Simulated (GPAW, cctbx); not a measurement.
# Reading charge transfer from structure factors

Te3Pb4Se, Pm-3m (no. 221), a = 6.4725 Å, b = 6.4725 Å, c = 6.4725 Å, α = 90.00°, β = 90.00°, γ = 90.00°.

```
atom  mult.    x    y    z
 Pb1      3  1/2    0  1/2
 Pb2      1    0    0    0
 Te1      3    0    0  1/2
 Se1      1  1/2  1/2  1/2
```

The cell is our own: ordered rocksalt alloy in the eight-atom cube, 3 of 4 Se sites given to Te.

Absolute values of the static structure factors of the conventional cell from DFT (PBE, GPAW) against free spherical atoms, in electrons:

| hkl | d (Å) | free atoms | crystal |
| --- | --- | --- | --- |
| 010 | 6.473 | 17.19 | 17.15 |
| 011 | 4.577 | 16.55 | 16.48 |
| 111 | 3.737 | 131.78 | 131.12 |
| 020 | 3.236 | 455.61 | 455.88 |
| 021 | 2.895 | 15.22 | 15.18 |
| 121 | 2.642 | 14.89 | 14.84 |
| 022 | 2.288 | 419.84 | 419.64 |
| 122 | 2.158 | 14.07 | 14.03 |
| 030 | 2.158 | 14.07 | 14.12 |
| 031 | 2.047 | 13.83 | 13.88 |

**Question.** Which way does charge move, and which reflections show it best?

Project each element's phase sum on the total phase. |F| rises if density moves to atoms that scatter in phase and falls if it moves to atoms that scatter against it; the rule is for low angles, since changes of shape take over beyond. Where all elements are in phase the terms compete, and the compactness of the donor's and the acceptor's density matters too.

| hkl | Pb in phase | Te in phase | Se in phase | change (e) | (%) |
| --- | --- | --- | --- | --- | --- |
| 010 | 0.0 | +1.0 | -1.0 | -0.03 | -0.2 |
| 011 | 0.0 | +1.0 | -1.0 | -0.07 | -0.4 |
| 111 | +4.0 | -3.0 | -1.0 | -0.66 | -0.5 |
| 020 | +4.0 | +3.0 | +1.0 | +0.27 | +0.1 |
| 021 | 0.0 | +1.0 | -1.0 | -0.05 | -0.3 |
| 121 | 0.0 | +1.0 | -1.0 | -0.06 | -0.4 |
| 022 | +4.0 | +3.0 | +1.0 | -0.20 | 0.0 |
| 122 | 0.0 | +1.0 | -1.0 | -0.03 | -0.2 |

Low-angle reflections that set elements apart and change by more than 0.05 e: 011, 111 and 121 (010, 021 and 122 hardly move and tell little). The signs fit a gain of density on Te and Se and a loss on Pb. The best witness is 111, -0.5 %, where Se enters with -1.0. The real-space density agrees: Voronoi charges Pb +0.26, Te -0.23, Se -0.35 e. The shortest bond, Pb–Te, has Δρ = +0.03 e/Å³ at its midpoint.

What the underlying runs cost (Te3Pb4Se), on shared hosts:

| program | run | level | atoms | k-mesh | cutoff | hardware | wall time |
| --- | --- | --- | --- | --- | --- | --- | --- |
| GPAW | relaxation | PBE | 8 | 3×3×3 | 650 eV | 4 MPI ranks of Arm Neoverse V2 | 15 s |
| GPAW | SCF and density | PBE | 8 | 4×4×4 | 600 eV | 4 MPI ranks of Arm Neoverse V2 | 28 s |
| cctbx | structure factors | – | – | – | – | 1 thread of Arm Neoverse V2 | 0.28 s |

Each time is that of one step. Some steps read the files of earlier runs, which need not all be listed here.

[Outputs are excerpts: Python notices, other lines and further rows are left out; steps that failed or that the build refused (PBEsol, TPSS) are not shown.]

[Logs are printed without paths, hosts, clocks, repeated set-up lines and the standing remarks that a program may print on its own settings, such as how far it seeks lower states.]
